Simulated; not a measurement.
**InGaSbAs: gaps of superlattices**

How does the period move the gap in InGaSbAs, and do the levels of theory agree on it?

Main program and level: unnamed code; PBEsol, HSE06 and G0W0, plane waves, PAW.

The structure was built from a prototype and need not be the compound's stable phase.

## 1. The structure

Symmetry: Pmm2, No. 25, orthorhombic system. The conventional cell has a = 4.285 Å, b = 4.327 Å, c = 6.121 Å, α = 90.00°, β = 90.00°, γ = 90.00°. Nearest to In lie 2 As at 2.64 Å and 2 Sb at 2.78 Å. Nearest to As lie 2 Ga at 2.52 Å and 2 In at 2.64 Å. Nearest to Ga lie 2 As at 2.52 Å and 2 Sb at 2.64 Å. Nearest to Sb lie 2 Ga at 2.64 Å and 2 In at 2.78 Å. It derives from InAs. Farther neighbours are not listed.

The structure was relaxed with PBEsol. The runs that relaxed it are not among those shown. Spin-orbit coupling is left out unless a step names it. The default PAW set here is soft_2. Its files were made with PBE.

## 2. InGaSbAs, (InAs)1(GaSb)1 along [001]: PBEsol

Levels along a band path, at the cheap level, show where the edges lie and whether the meshes to come will hold them.

This step: DFT, PBEsol, plane waves, PAW.

File input.yaml:

```yaml
crystal:
  lattice:
    - [4.3273715747, 0.0, 0.0]
    - [0.0, 4.2852318524, 0.0]
    - [0.0, 0.0, 6.1213894151]
  atoms:
    - { symbol: In, position: [0.0, 0.0, 0.1421160054] }
    - { symbol: As, position: [0.5, 0.0, 0.3902374247] }
    - { symbol: Ga, position: [0.5, 0.5, 0.6075232557] }
    - { symbol: Sb, position: [0.0, 0.5, 0.8533768713] }
kpoints:
  mp_grid: { grid: [6, 6, 4] }
  band_path:
    path:
      - [[0.0, 0.0, 0.0], [0.5, 0.0, 0.0], [0.5, 0.5, 0.0], [0.0, 0.5, 0.0], [0.0, 0.0, 0.0], [0.0, 0.0, 0.5], [0.5, 0.0, 0.5], [0.5, 0.5, 0.5], [0.0, 0.5, 0.5], [0.0, 0.0, 0.5]]
      - [[0.5, 0.0, 0.0], [0.5, 0.0, 0.5]]
      - [[0.0, 0.5, 0.0], [0.0, 0.5, 0.5]]
      - [[0.5, 0.5, 0.0], [0.5, 0.5, 0.5]]
    npoints: 10
hamiltonian:
  xc: pbesol
scf:
  occupations: { method: fermi_dirac, width: 0.02 }
  n_extra_bands: 5
output:
  eigenvalues: true
  write_density: true
  write_potential: true
  elf: true
  volumetric_format: npy
```

On the command line:

```
> dft run input.yaml --threads 3 --pin off --max-ram 92160MiB --backend cuda --events-out ev --progress --plain --runs-dir out --devices 1 --max-vram 13GiB  # rebuilt from the run's record
```

Numbers of over 12 decimals in the logs are rounded to 6 here.

What it wrote:

```text
scf.n_extra_bands = 5 over 28 filled bands (N_el = 56.0): the run solves 33 bands
GPUs: using 1 of 1 available (devices: 1).
Engine: dft, x86_64-unknown-linux-gnu
Pseudopotentials: kind: paw
Pseudopotential: In, paw, valence charge 13, recommended cutoff 420 eV (normal), In.paw
Pseudopotential: As, paw, valence charge 15, recommended cutoff 420 eV (normal), As.paw
Pseudopotential: Ga, paw, valence charge 13, recommended cutoff 420 eV (normal), Ga.paw
Pseudopotential: Sb, paw, valence charge 15, recommended cutoff 420 eV (normal), Sb.paw
Functional definition: PBEsol
  exchange = pbesol_x
  correlation = pbesol_c
device memory: the entry about to start is reckoned to put 2.9 GiB on a device that reports 56.9 GiB free (of which the cap on the GPU budget leaves the run 13.0 GiB)
GPU FFT provider: cuFFT
GPU libraries: cuBLAS 13.8.2, cuFFT 12.4.0, cuSOLVER 12.3.4
Crystal: 4 atoms, lattice volume = 113.514 Å³
Basis set: ecut = 420 eV, 2205 PW (Γ)
Bands: 33, of which v1, the nominal top of the filled ones, is band 28 counted from 1 (27 counted from 0)
Symmetry: 4 space group operations
Space group: Pmm2 (ITA 25), of the structure as read, at distance tolerance 4.8e-5 Å
k-points: 48 of 144 (time reversal used)
Non-local potential: In, projectors of the file, l = 0: 2, l = 1: 2, l = 2: 2, l = 3: 2
Non-local potential: As, projectors of the file, l = 0: 2, l = 1: 2, l = 2: 3, l = 3: 1
Non-local potential: Ga, projectors of the file, l = 0: 2, l = 1: 2, l = 2: 3, l = 3: 1
Non-local potential: Sb, projectors of the file, l = 0: 2, l = 1: 2, l = 2: 2, l = 3: 2
PAW form: soft (Blöchl's): semilocal exchange-correlation on the pseudo side does not see the compensation charge
PAW frozen core: In, regenerated for the run's functional, and the local potential with it (the file was generated under x = pbe(κ = 0.804, μ = 0.219515), c = pbe(β = 0.066725))
PAW frozen core: As, regenerated for the run's functional, and the local potential with it (the file was generated under x = pbe(κ = 0.804, μ = 0.219515), c = pbe(β = 0.066725))
PAW frozen core: Ga, regenerated for the run's functional, and the local potential with it (the file was generated under x = pbe(κ = 0.804, μ = 0.219515), c = pbe(β = 0.066725))
PAW frozen core: Sb, regenerated for the run's functional, and the local potential with it (the file was generated under x = pbe(κ = 0.804, μ = 0.219515), c = pbe(β = 0.066725))
PAW one-centre angular grid: In, 590 points (default); XC on 64 Gauss nodes
PAW one-centre angular grid: As, 590 points (default); XC on 64 Gauss nodes
PAW one-centre angular grid: Ga, 590 points (default); XC on 64 Gauss nodes
PAW one-centre angular grid: Sb, 590 points (default); XC on 64 Gauss nodes
Initial density: superposition of atomic densities (neutral atoms: chi_scale 0, normalization atom), corrected by the library's trained network
Initial wavefunctions: pseudopotential atomic-orbital guess
GPU buffer pool allocated for 40500 grid points (all kernels)
GPU transforms: local potential and band sums: pruned to the plane-wave sphere, on 30×30×45
Functional: x = pbesol(κ = 0.804, μ = 0.123457), c = pbesol(β = 0.046)
SCF iter   1: F=—  HF=-20490.258987 eV  |F-HF|=—  |Δ(HF+E_count)|=         —  Δρ=3.73e-3  dr2=2.43e-2  ethr=1.77e-3  ⟨swp⟩=7.2  Hψ=6924  notcnv=0
preconditioner: auto → Resta (q_TF=auto, 2.425 Å⁻¹)  ε∞=3.4  [insulator: Δε(μ)=0.125 eV  Ē_g=13.445 eV  σ=0.020 eV  W_gap=0.50  n_scr=28 (ndim 8)  ℏωp=20.9 eV  f_vac=0.095  D(μ)=0.36/eV (n_scr^D=0)  ε∞_Penn≈3.4]
SCF iter   2: F=—  HF=-20490.250422 eV  |F-HF|=—  |Δ(HF+E_count)|=   8.57e-3  Δρ=1.69e-3  dr2=5.16e-3  ethr=4.35e-5  ⟨swp⟩=3.4  Hψ=3237  notcnv=0
SCF iter   3: F=—  HF=-20490.249569 eV  |F-HF|=—  |Δ(HF+E_count)|=   8.52e-4  Δρ=4.46e-4  dr2=4.14e-4  ethr=9.21e-6  ⟨swp⟩=3.0  Hψ=3158  notcnv=0
SCF iter   4: F=—  HF=-20490.249697 eV  |F-HF|=—  |Δ(HF+E_count)|=   1.28e-4  Δρ=2.11e-4  dr2=9.21e-5  ethr=7.39e-7  ⟨swp⟩=2.0  Hψ=2915  notcnv=0
SCF iter   5: F=—  HF=-20490.249902 eV  |F-HF|=—  |Δ(HF+E_count)|=   2.05e-4  Δρ=1.07e-4  dr2=1.39e-5  ethr=1.65e-7  ⟨swp⟩=2.0  Hψ=2449  notcnv=0
SCF iter   6: F=—  HF=-20490.249907 eV  |F-HF|=—  |Δ(HF+E_count)|=   4.68e-6  Δρ=3.49e-5  dr2=1.46e-6  ethr=2.49e-8  ⟨swp⟩=2.0  Hψ=2449  notcnv=0
SCF iter   7: F=—  HF=-20490.249909 eV  |F-HF|=—  |Δ(HF+E_count)|=   2.06e-6  Δρ=1.30e-5  dr2=1.66e-7  ethr=2.61e-9  ⟨swp⟩=2.0  Hψ=2929  notcnv=0
SCF iter   8: F=-20490.249909 eV  HF=-20490.249909 eV  |F-HF|=2.25e-8  |Δ(HF+E_count)|=   1.53e-7  Δρ=3.06e-6  dr2=1.21e-8  ethr=1.79e-10  ⟨swp⟩=4.0  Hψ=5344  notcnv=0
SCF 1 converged in 8 iterations: F = -20490.249909 eV  dr2 = 1.21e-8
[...]
device memory: the entry about to start is reckoned to put 1.7 GiB on a device that reports 49.4 GiB free (of which the cap on the GPU budget leaves the run 13.0 GiB)
NSCF: frozen V_eff on 124 k-points
SCF converged after 8 iterations
Free energy (F): -20490.249909 eV
Harris-Foulkes:  -20490.249909 eV  (|F-HF|=2.25e-8)
Internal energy: -20490.249498 eV  (E = F + TS)
E sigma→0 (E₀):  -20490.249703 eV
Entropy (-TS):   -0.000411 eV (-0.103 meV/atom)
Fermi energy:    7.643146 eV
--- Per-component energies (eV) ---
  E_band       = -586.723547
  E_kinetic    = 670.152145
  E_local      = -7248.579725  (includes V_loc(G=0)·N_el)
  E_nonlocal   = 490.639475
  E_hartree    = 3406.899146
  E_xc         = -497.577473
  E_vxc        = -333.154924  (∫ρ·V_xc dr)
  E_paw        = -12327.516808  (= ΣΔE_a)
  E_vpaw       = -979.579387  (= ΣTr[D̂ρ^β])
  E_aug_tail   = -0.000078  (compensation charges beyond the density's cutoff)
  E_ewald      = -4986.663346
  E_core_change = 2.397166  (= ΣΔE_core)
  E_smearing   = -0.000411  (= −TS)
  E_closure    = 0.000000  (closes the sum)
  Σ components = -20490.249909   (vs F -20490.249909, Δ=0.00e0)
--- Band table (eV; the first three rows and the last of 48) ---
  k-point 0: bands = [... 24 lower, 5.0114, 7.0737, 7.4665, 7.5108, 7.7325, 8.7931, 9.1786, 10.8253, ... 1 higher]
  k-point 1: bands = [... 24 lower, 5.2288, 5.4143, 6.9360, 7.2030, 8.5607, 9.0134, 9.7566, 10.4798, ... 1 higher]
  k-point 2: bands = [... 24 lower, 5.3917, 5.6506, 6.2447, 6.6845, 8.8589, 9.1750, 10.0761, 10.8053, ... 1 higher]
  k-point 47: bands = [... 24 lower, 4.3140, 4.4444, 4.5145, 4.5569, 11.2909, 11.3485, 11.5679, 11.8734, ... 1 higher]
```

It took 12 s on 1 × NVIDIA H100 80GB HBM3 (shared by 6 runs) with 3 threads of AMD EPYC 7R13 (Zen 3), shared host; peak memory 0.99 GiB.

Numbers from this step:

| Property | Result |
| --- | --- |
| filled bands | 28 |
| gap | -0.1985 eV |
| valence top at | k = (0.050, 0.000, 0.000) |
| conduction bottom at | U |
| least direct gap | 0.03689 eV |

At this level the bands touch or overlap.

The electronic bands at the labelled points (eV, zero at the top of the highest nominally filled band):

| point | band 25 | band 26 | band 27 | band 28 | band 29 | band 30 | band 31 | band 32 |
| --- | --- | --- | --- | --- | --- | --- | --- | --- |
| Γ | -2.71 | -0.65 | -0.26 | -0.21 | 0.01 | 1.07 | 1.45 | 3.10 |
| halfway | -3.24 | -2.44 | -1.44 | -0.20 | 0.76 | 2.31 | 3.29 | 3.55 |
| X | -3.40 | -3.04 | -1.98 | -0.60 | 1.16 | 3.01 | 4.10 | 4.12 |
| halfway | -3.05 | -2.90 | -2.78 | -1.96 | 1.90 | 2.26 | 2.29 | 2.71 |
| S | -2.78 | -2.75 | -2.49 | -2.45 | 0.97 | 1.01 | 1.23 | 1.37 |
| halfway | -3.03 | -2.85 | -2.44 | -2.42 | 1.97 | 2.02 | 2.54 | 2.64 |
| Y | -3.29 | -3.11 | -1.52 | -1.23 | 1.94 | 2.02 | 4.21 | 4.35 |
| halfway | -2.92 | -2.33 | -1.42 | -0.48 | 1.33 | 1.44 | 3.20 | 3.52 |
| Γ | -2.71 | -0.65 | -0.26 | -0.21 | 0.01 | 1.07 | 1.45 | 3.10 |
| halfway | -2.50 | -2.31 | -0.79 | -0.52 | 0.84 | 1.29 | 2.03 | 2.75 |
| Z | -2.33 | -2.07 | -1.48 | -1.04 | 1.13 | 1.45 | 2.35 | 3.08 |
| halfway | -2.15 | -1.96 | -1.74 | -0.78 | 0.99 | 2.19 | 3.25 | 3.44 |
| U | -1.95 | -1.31 | -1.24 | -0.46 | -0.20 | 1.05 | 3.54 | 3.86 |
| halfway | -3.47 | -2.67 | -1.97 | -1.94 | 1.88 | 2.58 | 3.37 | 3.54 |
| R | -3.41 | -3.28 | -3.21 | -3.17 | 3.57 | 3.62 | 3.84 | 4.15 |
| halfway | -3.21 | -3.09 | -1.97 | -1.93 | 2.03 | 2.37 | 3.49 | 3.52 |
| T | -1.46 | -1.28 | -1.24 | -1.17 | 0.16 | 0.48 | 3.80 | 3.86 |
| halfway | -2.06 | -1.82 | -1.66 | -1.31 | 1.42 | 1.67 | 3.21 | 3.56 |
| Z | -2.33 | -2.07 | -1.48 | -1.04 | 1.13 | 1.45 | 2.35 | 3.08 |
| jump to X | -3.40 | -3.04 | -1.98 | -0.60 | 1.16 | 3.01 | 4.10 | 4.12 |
| halfway | -2.36 | -2.33 | -1.96 | -0.53 | 0.70 | 2.17 | 3.57 | 3.96 |
| U | -1.95 | -1.31 | -1.24 | -0.46 | -0.20 | 1.05 | 3.54 | 3.86 |
| jump to Y | -3.29 | -3.11 | -1.52 | -1.23 | 1.94 | 2.02 | 4.21 | 4.35 |
| halfway | -2.40 | -2.28 | -1.49 | -1.20 | 1.28 | 1.41 | 3.69 | 3.85 |
| T | -1.46 | -1.28 | -1.24 | -1.17 | 0.16 | 0.48 | 3.80 | 3.86 |
| jump to S | -2.78 | -2.75 | -2.49 | -2.45 | 0.97 | 1.01 | 1.23 | 1.37 |

## 3. InGaSbAs, (InAs)1(GaSb)1 along [001]: HSE06

HSE06 mixes in a quarter of exact exchange at short range. Exchange couples all pairs of k points, which makes a full band path dear, so levels are read on the mesh and at chosen points.

This step: DFT, HSE06, plane waves, PAW.

File input.yaml:

```yaml
crystal:
  lattice:
    - [4.3273715747, 0.0, 0.0]
    - [0.0, 4.2852318524, 0.0]
    - [0.0, 0.0, 6.1213894151]
  atoms:
    - { symbol: In, position: [0.0, 0.0, 0.1421160054] }
    - { symbol: As, position: [0.5, 0.0, 0.3902374247] }
    - { symbol: Ga, position: [0.5, 0.5, 0.6075232557] }
    - { symbol: Sb, position: [0.0, 0.5, 0.8533768713] }
kpoints:
  mp_grid: { grid: [4, 4, 4] }
hamiltonian:
  xc: hse06
scf:
  occupations: { method: fermi_dirac, width: 0.03 }
  n_extra_bands: 5
output:
  eigenvalues: true
```

What it wrote:

```text
[...]
GPUs: using 1 of 1 available (devices: 1).
[...]
GPU FFT provider: cuFFT
GPU libraries: cuBLAS 13.8.2, cuFFT 12.4.0, cuSOLVER 12.3.4
Crystal: 4 atoms, lattice volume = 113.514 Å³
Basis set: ecut = 420 eV, 2205 PW (Γ)
Bands: 33, of which v1, the nominal top of the filled ones, is band 28 counted from 1 (27 counted from 0)
Symmetry: 4 space group operations
[...]
k-points: 27 of 64 (time reversal used)
[...]
GPU buffer pool allocated for 40500 grid points (all kernels)
[...]
SCF iter   1: F=—  HF=-20722.057258 eV  |F-HF|=—  |Δ(HF+E_count)|=         —  Δρ=1.88e-3  dr2=7.89e-3  ethr=1.77e-3  ⟨swp⟩=7.1  Hψ=3565  notcnv=0
[...]
SCF iter  12: F=-20722.056289 eV  HF=-20722.056289 eV  |F-HF|=9.09e-11  |Δ(HF+E_count)|=   3.24e-9  Δρ=4.21e-7  dr2=3.78e-10  ethr=4.98e-12  ⟨swp⟩=4.0  Hψ=2361  notcnv=0
SCF 1 converged in 12 iterations: F = -20722.056289 eV  dr2 = 3.78e-10
[...]
GPU FFT provider: cuFFT
GPU libraries: cuBLAS 13.8.2, cuFFT 12.4.0, cuSOLVER 12.3.4
[...]
GPU buffer pool allocated for 40500 grid points (all kernels)
[...]
Exchange kernel: α = 0.2500, screened, ω = 0.2079 Å⁻¹, Wigner–Seitz truncation, v(0) = 1042.3926 eV·Å³, q-mesh 4×4×4, nearest image of the exchange supercell L = 17.14 Å, pair-density grid 20×20×27, without the augmentation charges, whose exchange is taken in its separable form by FFT convolution over the k-point mesh (sized by the pseudopotential files, 30×30×45 at the most), smooth part of the exact exchange by density-matrix convolution in up to 6.37 GiB of GPU memory as planned if the GPU has room (build and FFT work areas not counted)
Frozen-core exchange: fock
[...]
eigensolver tolerance schedule calibrated: the retry pair's looser diagonalisation under-reported the residual by θ = 0.36 (0.11/decade); ethr = c·dr2/N_el runs at the constant in force after the calibration composes with the one it found (an armed cap, an earlier calibration), c = 8.7e-2
[...]
SCF 2 stopped early in 7 iterations: F = -20732.128956 eV  dr2 = 5.87e-6
hybrid outer 1: dexx = +2.384e-2 eV, tail = 1.25e-4 eV
GPU FFT provider: cuFFT
GPU libraries: cuBLAS 13.8.2, cuFFT 12.4.0, cuSOLVER 12.3.4
GPU buffer pool allocated for 40500 grid points (all kernels)
[...]
Frozen-core exchange: fock
[...]
SCF 3 converged in 4 iterations: F = -20732.129021 eV  dr2 = 2.35e-8
hybrid outer 2: dexx = +2.224e-6 eV, tail = 9.97e-8 eV, Δε = 4.19e-3 eV (about 1.87e-4 eV left of the loop's levels)
hybrid SCF converged: 2 outer / 11 inner (+12 warm-up), last move |dexx| = 2.22e-6 eV, tail = 9.97e-8 eV
Stability not checked: this state was not tested for a lower state beside it, because the functional holds exact exchange (a hybrid, or Hartree-Fock), whose exchange loop this test does not read (fock_operator; see scf.lower_state_search)
Free energy (F): -20732.129022 eV
Frozen-core exchange: fock
[...]
Internal energy: -20732.128702 eV  (E = F + TS)
E sigma→0 (E₀):  -20732.128862 eV
Entropy (-TS):   -0.000319 eV (-0.080 meV/atom)
Fermi energy:    7.633636 eV
[...]
--- Band table (eV; the first three rows and the last of 27) ---
  k-point 0: bands = [... 24 lower, 4.5687, 7.1818, 7.2867, 7.5387, 7.7286, 9.2248, 9.6632, 11.3275, ... 1 higher]
  k-point 1: bands = [... 24 lower, 4.8082, 5.3044, 6.6840, 6.9823, 8.9591, 9.4834, 10.2823, 10.9968, ... 1 higher]
  k-point 2: bands = [... 24 lower, 4.9930, 5.2674, 5.9418, 6.4213, 9.3277, 9.6100, 10.6384, 11.4029, ... 1 higher]
  k-point 26: bands = [... 24 lower, 3.8548, 3.9933, 4.0680, 4.1505, 11.9585, 12.0283, 12.0955, 12.4097, ... 1 higher]
```

Run time: 36 s. Hardware: 1 × NVIDIA H100 80GB HBM3 (shared by 6 runs) with 3 threads; peak memory 1.4 GiB; 37 s of CPU time.

This step gave:

```
gap                     : 0.1899 eV
valence top at          : k = Γ
conduction bottom at    : k = Γ
least direct gap        : 0.1899 eV
exact-exchange fraction : 0.25
```

The gap stands +0.39 eV against PBEsol, and the conduction bottom moves to Γ.

## 4. InGaSbAs, (InAs)2(GaSb)2 along [001]: PBEsol

This step: DFT, PBEsol, plane waves, PAW.

File input.yaml:

```yaml
crystal:
  lattice:
    - [4.3259193313, 0.0, 0.0]
    - [0.0, 4.3033681259, 0.0]
    - [0.0, 0.0, 12.2008234205]
  atoms:
    - { symbol: In, position: [0.0, 0.0, 0.0697794499] }
    - { symbol: As, position: [0.5, 0.0, 0.1933539563] }
    - { symbol: In, position: [0.5, 0.5, 0.3186567334] }
    - { symbol: As, position: [0.0, 0.5, 0.4433790413] }
    - { symbol: Ga, position: [0.0, 0.0, 0.5514563323] }
    - { symbol: Sb, position: [0.5, 0.0, 0.6760128866] }
    - { symbol: Ga, position: [0.5, 0.5, 0.8017937515] }
    - { symbol: Sb, position: [0.0, 0.5, 0.9253285199] }
kpoints:
  mp_grid: { grid: [6, 6, 2] }
  band_path:
    path:
      - [[0.0, 0.0, 0.0], [0.5, 0.0, 0.0], [0.5, 0.5, 0.0], [0.0, 0.5, 0.0], [0.0, 0.0, 0.0], [0.0, 0.0, 0.5], [0.5, 0.0, 0.5], [0.5, 0.5, 0.5], [0.0, 0.5, 0.5], [0.0, 0.0, 0.5]]
      - [[0.5, 0.0, 0.0], [0.5, 0.0, 0.5]]
      - [[0.0, 0.5, 0.0], [0.0, 0.5, 0.5]]
      - [[0.5, 0.5, 0.0], [0.5, 0.5, 0.5]]
    npoints: 10
hamiltonian:
  xc: pbesol
scf:
  occupations: { method: fermi_dirac, width: 0.02 }
  n_extra_bands: 6
output:
  eigenvalues: true
  write_density: true
  write_potential: true
  elf: true
  volumetric_format: npy
```

What it wrote:

```text
[...]
GPUs: using 1 of 1 available (devices: 1).
[...]
GPU FFT provider: cuFFT
GPU libraries: cuBLAS 13.8.2, cuFFT 12.4.0, cuSOLVER 12.3.4
Crystal: 8 atoms, lattice volume = 227.131 Å³
Basis set: ecut = 420 eV, 4401 PW (Γ)
Bands: 62, of which v1, the nominal top of the filled ones, is band 56 counted from 1 (55 counted from 0)
Symmetry: 4 space group operations
[...]
k-points: 32 of 72
[...]
--- Band table (eV; the first three rows and the last of 32) ---
  k-point 0: bands = [... 52 lower, 6.0415, 7.1999, 7.4911, 7.5299, 7.7077, 8.6841, 8.7082, 9.3459, ... 2 higher]
  k-point 1: bands = [... 52 lower, 6.6028, 6.6887, 7.1184, 7.4024, 8.5181, 8.5939, 9.1180, 9.2891, ... 2 higher]
  k-point 2: bands = [... 52 lower, 6.0572, 6.0754, 6.9140, 7.4155, 8.6777, 8.9292, 9.4668, 9.6610, ... 2 higher]
  k-point 31: bands = [... 52 lower, 4.7872, 4.8096, 4.8438, 4.8849, 9.5681, 9.6241, 9.7107, 9.7329, ... 2 higher]
[key lines of the parts left out:]
SCF converged after 7 iterations
Free energy (F): -40980.594239 eV
Fermi energy:    7.673109 eV
```

The job ended after 18 s (1 × NVIDIA H100 80GB HBM3 (shared by 6 runs) with 3 threads; peak memory 1.2 GiB; 41 s of CPU time).

This step gave:

| Quantity | Value |
| --- | --- |
| gap | 9.78e-4 eV |
| valence top at | k = (0.050, 0.000, 0.000) |
| conduction bottom at | k = (0.000, 0.000, 0.050) |
| least direct gap | 0.05261 eV |

At this level the bands touch or overlap.

The electronic bands at the labelled points (eV, zero at the top of the highest nominally filled band):

| point | band 53 | band 54 | band 55 | band 56 | band 57 | band 58 | band 59 | band 60 |
| --- | --- | --- | --- | --- | --- | --- | --- | --- |
| Γ | -1.66 | -0.50 | -0.21 | -0.17 | 0.01 | 0.98 | 1.01 | 1.65 |
| halfway | -1.54 | -1.43 | -1.39 | -0.19 | 0.90 | 1.49 | 1.59 | 2.13 |
| X | -1.24 | -1.24 | -1.14 | -0.55 | 0.18 | 0.44 | 2.07 | 2.16 |
| halfway | -2.43 | -2.23 | -1.92 | -1.91 | 1.99 | 2.07 | 2.25 | 2.45 |
| S | -2.61 | -2.60 | -2.59 | -2.58 | 1.11 | 1.15 | 1.18 | 1.24 |
| halfway | -2.42 | -2.42 | -1.94 | -1.92 | 2.05 | 2.10 | 2.26 | 2.28 |
| Y | -1.24 | -1.22 | -1.20 | -1.17 | 0.36 | 0.37 | 2.00 | 2.00 |
| halfway | -1.57 | -1.51 | -1.36 | -0.44 | 1.28 | 1.43 | 1.52 | 1.76 |
| Γ | -1.66 | -0.50 | -0.21 | -0.17 | 0.01 | 0.98 | 1.01 | 1.65 |
| halfway | -1.32 | -1.31 | -0.33 | -0.13 | 0.51 | 0.91 | 1.11 | 1.55 |
| Z | -1.10 | -1.01 | -0.58 | -0.30 | 0.82 | 0.89 | 1.42 | 1.59 |
| halfway | -1.10 | -0.85 | -0.79 | -0.30 | 0.35 | 1.04 | 1.49 | 2.09 |
| U | -1.96 | -1.37 | -1.15 | -0.55 | 0.78 | 1.44 | 1.46 | 1.96 |
| halfway | -2.20 | -2.10 | -1.96 | -1.80 | 1.41 | 1.61 | 1.72 | 2.00 |
| R | -2.91 | -2.89 | -2.86 | -2.82 | 1.87 | 1.92 | 2.01 | 2.03 |
| halfway | -2.11 | -2.09 | -1.97 | -1.94 | 1.46 | 1.64 | 1.72 | 1.89 |
| T | -1.45 | -1.42 | -1.21 | -1.17 | 1.30 | 1.31 | 1.47 | 1.50 |
| halfway | -1.00 | -0.93 | -0.67 | -0.66 | 0.51 | 0.99 | 1.53 | 1.72 |
| Z | -1.10 | -1.01 | -0.58 | -0.30 | 0.82 | 0.89 | 1.42 | 1.59 |
| jump to X | -1.24 | -1.24 | -1.14 | -0.55 | 0.18 | 0.44 | 2.07 | 2.16 |
| halfway | -1.62 | -1.38 | -1.15 | -0.55 | 0.49 | 0.81 | 1.92 | 2.08 |
| U | -1.96 | -1.37 | -1.15 | -0.55 | 0.78 | 1.44 | 1.46 | 1.96 |
| jump to Y | -1.24 | -1.22 | -1.20 | -1.17 | 0.36 | 0.37 | 2.00 | 2.00 |
| halfway | -1.45 | -1.43 | -1.21 | -1.17 | 0.74 | 0.75 | 1.86 | 1.86 |
| T | -1.45 | -1.42 | -1.21 | -1.17 | 1.30 | 1.31 | 1.47 | 1.50 |
| jump to S | -2.61 | -2.60 | -2.59 | -2.58 | 1.11 | 1.15 | 1.18 | 1.24 |

The structure is orthorhombic, space group Pmm2 (No. 25). Conventional cell: a = 4.303 Å, b = 4.326 Å, c = 12.201 Å, α = 90.00°, β = 90.00°, γ = 90.00°. Nearest to In lie 2 As at 2.64 Å and 2 Sb at 2.78 Å. Nearest to As lie 4 In at 2.64 Å. Nearest to In lie 4 As at 2.64 Å. As has 2 Ga at 2.52 Å and 2 In at 2.64 Å nearest. Nearest to Ga lie 2 As at 2.52 Å and 2 Sb at 2.64 Å. Sb has 4 Ga at 2.64 Å nearest. It derives from InAs. Farther neighbours are not listed.

The structure was relaxed with PBEsol.

(Part 1 of 3 ends here.)

[Paths, hosts, dates, memory and timing lines, banners, echoed tables and standing remarks are left out of the program output.]

[Logs are printed without paths, hosts, clocks, repeated set-up lines and the standing remarks that a program may print on its own settings, such as how far it seeks lower states.]

[Runs of the session that timed out or met a known fault of the program may be left out.]

[Cells called generated may have been cut or substituted from an entry of the Crystallography Open Database or the Materials Project.]

[Hosts, paths, dates, database ids (printed as entryN), source tags and the programs' standing remarks are cut or masked in the printed files.]
